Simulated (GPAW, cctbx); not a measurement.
# YPd3: deformation density and structure factors from DFT

Aim: compute the bonding part of the density of YPd3, find which reflections carry it, and see how it biases an ordinary refinement.

The structure was built from the Cu3Au structure type, with a starting volume within about 10 % of a database entry's, and then relaxed; it need not be the stable form. All numbers below are calculated.

**1. Find the equilibrium geometry**

The density hangs on the geometry, so cell and atoms are relaxed first, with the symmetry held. The cutoff is set higher than for the density because stress converges slowly with plane waves.

Settings: GPAW 26.7.0, PBE, 570 eV, 5×5×5 k-points, Fermi–Dirac width 0.1 eV, BFGS to 0.03 eV/Å.

```text
cell
1.0
     4.106438683    0.000000000    0.000000000
     0.000000000    4.106438683    0.000000000
     0.000000000    0.000000000    4.106438683
Y Pd
1 3
Direct
0.000000000 0.000000000 0.000000000
0.000000000 0.500000000 0.500000000
0.500000000 0.000000000 0.500000000
0.500000000 0.500000000 0.000000000
```

```console
$ OMP_NUM_THREADS=1 mpirun -n 4 gpaw python run.py > gpaw.log
```

```text
BFGS:    0      -19.829753        0.192928
BFGS:    1      -19.831260        0.163986
BFGS:    2      -19.835417        0.001019
cell  4.1253 4.1253 4.1253  90.00 90.00 90.00
volume 70.207 A^3, largest force 0.000 eV/A, largest stress 0.01 GPa
```

After 2 steps the volume has changed by +1.4 % and the energy by -0.006 eV; the largest stress left is 0.01 GPa. It took 35 s on 4 cores of Arm Neoverse N1 (shared host), peak memory 0.72 GiB.

Relaxed structure: Pm-3m (no. 221), a = 4.1253 Å, b = 4.1253 Å, c = 4.1253 Å, α = 90.00°, β = 90.00°, γ = 90.00°.

```csv
atom,mult.,x,y,z
Pd1,3,0,1/2,1/2
Y1,1,0,0,0
```

**2. Density and charge transfer**

X-rays see the whole electron density, so the PAW density is rebuilt with its core regions. Subtracting spherical free atoms from the same code cancels the cores and leaves the deformation density Δρ, the part due to bonding.

Settings: PBE, 450 eV, 6×6×6 k-points, Fermi–Dirac width 0.1 eV; primitive cell of 4 atoms.

```console
$ OMP_NUM_THREADS=1 mpirun -n 4 gpaw python run.py > gpaw.log
```

```text
|iter:   1|       0s |  -26.990570 | +0.35 |       |
|iter:   2|       1s |  -23.628788 | -1.27 | -0.80 |
|iter:   3|       2s |  -19.835600 | -0.65 | -0.93 |
...
|iter:  10|      10s |  -19.715825c| -6.68 | -4.54c|
|iter:  11|      11s |  -19.715822c| -7.32 | -5.15c|
|iter:  12|      12s |  -19.715821c| -7.60c| -5.49c|
```

```text
grid (42, 42, 42)  electrons 177.000  moved by bonding 1.341 e
deformation density beyond 0.5 A of the nuclei: max 0.048, min -0.235 e/A^3
atom        x       y       z   Voronoi charge  moment
Pd1    0.0000  0.5000  0.5000      0.032       0.00
Pd2    0.5000  0.0000  0.5000      0.032       0.00
Pd3    0.5000  0.5000  0.0000      0.032       0.00
Y 4    0.0000  0.0000  0.0000     -0.095       0.00
mean inner potential of superposed free atoms 24.522 V
total magnetic moment 0.000 muB
```

Deformation density in a plane through the shortest contact of the Pd atom at the origin, in 0.01 e/Å³ (clipped at ±99); x from -1.6 to 4.5 Å, y from 2.4 down to -2.4 Å:

```text
  4   4  -4 -16 -18 -10  -6   3   3  -6 -10 -18 -16  -4   4   4
  3   3   2  -3  -8  -5   1   3   3   1  -5  -8  -3   2   3   3
  2   2   4   4   4   3   3   3   3   3   3   4   4   4   2   2
  2   3   3   3   2   2   3   3   3   3   2   2   3   3   3   2
  3   3   1  -7 -13  -8  -1   3   3  -1  -8 -13  -7   1   3   3
  4   3  -7 -18   .  -6  -7   3   3  -7  -6   . -18  -7   3   4
  4   2 -14   .   .   . -11   3   3 -11   .   .   . -14   2   4
  3   2  -9   0   . -18  -5   4   4  -5 -18   .   0  -9   2   3
  3   3  -2  -9 -13  -6   2   3   3   2  -6 -13  -9  -2   3   3
  3   3   3   2   3   4   3   2   2   3   4   3   2   3   3   3
  3   3   3   3   4   4   3   2   2   3   4   4   3   3   3   3
  3   3   0  -5  -8  -2   3   3   3   3  -2  -8  -5   0   3   3
  3   2  -7  -9 -22 -14  -3   4   4  -3 -14 -22  -9  -7   2   3
```

Atoms in or within 0.15 Å of the plane: Pd (0.0, 0.0), Pd (2.9, 0.0) Å. Dots mark points within about 0.45 Å of a nucleus; large values next to them are atomic features.

Y gains most (-0.10 e) and Pd loses most (+0.03 e), which isn't the order of electronegativity: valence and coordination count too, and Voronoi cells cut space at the midplane whatever the atoms' sizes. Along the shortest contact from the Pd atom at the map's origin, Pd–Pd at 2.92 Å, Δρ is +0.05 e/Å³ at the midpoint: little piles up between the atoms, as is usual in a metallic crystal, which this run finds. At the midpoints of other shortest contacts it is +0.03 (Pd–Y, 2.92 Å) e/Å³. Point values carry grid noise of about 0.01 e/Å³. The run needed 12 iterations, 22 s.

**3. From the density to structure factors**

The Fourier components of Δρ, added to those of the free atoms, give the static X-ray structure factors; the Mott–Bethe relation turns them into the Fourier components V of the potential that fast electrons feel.

```text
static structure factors of the conventional cell: F in electrons, V (Mott-Bethe) in volts
   h  k  l      d  |F| table  |F| free   |F| DFT   change   |V| free  |V| DFT  change %
   0  1  0  4.1253     7.773     7.614     7.387   -0.227     0.682    0.431    -36.9
   0  1  1  2.9170     7.136     7.050     6.858   -0.192     0.028    0.079    186.8
   1  1  1  2.3817   140.193   140.028   139.195   -0.833    13.693   14.001      2.3
   0  2  0  2.0627   132.970   132.879   132.185   -0.694    12.255   12.448      1.6
   0  2  1  1.8449     5.449     5.440     5.310   -0.131     0.347    0.376      8.4
   1  2  1  1.6841     5.087     5.074     4.905   -0.169     0.357    0.388      8.8
   0  2  2  1.4585   113.184   113.266   113.274    0.008     8.852    8.851     -0.0
   1  2  2  1.3751     4.283     4.279     4.279   -0.001     0.336    0.336      0.0
   0  3  0  1.3751     4.283     4.279     4.237   -0.042     0.336    0.341      1.5
   0  3  1  1.3045     4.076     4.084     4.133    0.049     0.324    0.319     -1.7
   1  3  1  1.2438   103.661   103.823   103.964    0.142     7.391    7.377     -0.2
   2  2  2  1.1909   101.096   101.275   101.447    0.173     7.011    6.995     -0.2
   0  3  2  1.1442     3.588     3.636     3.724    0.088     0.288    0.280     -2.6
   1  3  2  1.1025     3.464     3.523     3.607    0.083     0.276    0.269     -2.4
```

The largest X-ray change is -0.83 e on 111, 0.6 % of |F|. For electrons V goes as (Z − F)/g², so a change of F counts against Z − F, which is small at low angle and wherever the atoms' terms cancel: |V| of 010 moves by -36.9 % (0.68 to 0.43 V) against -3.0 % in |F|. The tabulated Hartree–Fock atoms differ from the free DFT atoms by up to 0.18 e, so the choice of reference atom matters too.

**4. The functional ladder**

The same geometry is run with other functionals, to see whether the bonding signal is larger than the spread between approximations. Free atoms are LDA for LDA and PBE otherwise. Any other changed setting is in the row's label.

```csv
run,ΔF 111 (e),ΔF 020 (e),ΔF 010 (e),q(Y) (e),moved (e),time
PBE,-0.833,-0.694,-0.227,-0.095,1.341,22 s
LDA,-0.839,-0.711,-0.218,-0.085,1.331,25 s
revPBE,-0.816,-0.675,-0.223,-0.091,1.327,25 s
```

At the base's settings ΔF(111) spans -0.839 to -0.816 e, a spread of 3 % of the PBE value; over the three listed reflections the spread is at most 5 %, so sign and size hold across the functionals. Times are from shared hosts.

**5. What a spherical-atom refinement makes of it**

Routine crystallography fits spherical atoms. To see the bias, intensities are simulated from tabulated atoms plus the DFT change ΔF, so that bonding alone can misfit (4624 reflections of the full sphere, merged to the counts below, to 0.4 Å, 1 % proportional noise plus counting noise, assumed isotropic U as listed, Δρ smeared by the mean U) and refined with cctbx over different ranges.

```csv
range,data,R1,GooF,U Pd1 (true 0.0045),U Y1 (true 0.0048),largest shift (Å),"Δρ max, min (e/Å³)"
all data,154,0.0038,1.15,0.0045,0.0048,0.0000,"0.19, -0.38"
"low resolution, d > 0.84",24,0.0037,1.64,0.0041,0.0044,0.0000,"0.16, -0.14"
"high order, d < 0.75",121,0.0030,0.92,0.0045,0.0048,0.0000,"0.21, -0.24"
"occupancies free, d > 0.7",38,0.0040,1.37,0.0043,0.0047,0.0000,"0.12, -0.19"
```

With all data GooF is 1.15, diluted by the many high-angle data; the misfit shows at low resolution; the top residual peak, near noise level, lies 1.20 Å from Pd and 2.23 Å from Pd. U of Pd1 is off by -9 % at low resolution and by +0 % from high-order data, where mostly the cores scatter (GooF 0.92). Symmetry fixes every coordinate, so the shifts are zero by construction. With Pd1 held at 1 and the scale free, the other occupancies refine to Y1 1.005(0.002), within three s.u. of full.

**6. Answer**

Bonding moves 1.34 e in the primitive cell of YPd3 and changes the structure factors of the conventional cell in the table above by at most 0.83 e (111, 0.6 %), and among reflections above 2 % of the strongest by up to 3.3 % (121). The shortest bond, Pd–Pd, has Δρ = +0.05 e/Å³ at its midpoint, with no localised bond charge. At the base's settings ΔF(111) spans -0.839 to -0.816 e, a spread of 3 % of the PBE value; over the three listed reflections the spread is at most 5 %, so sign and size hold across the functionals. With all data GooF is 1.15, diluted by the many high-angle data. Limits: static density, frozen cores, no spin–orbit coupling.

[Outputs are excerpts: Python notices, other lines and further rows are left out; steps that failed or that the build refused (PBEsol, TPSS) are not shown.]

[Logs are printed without paths, hosts, clocks, repeated set-up lines and the standing remarks that a program may print on its own settings, such as how far it seeks lower states.]
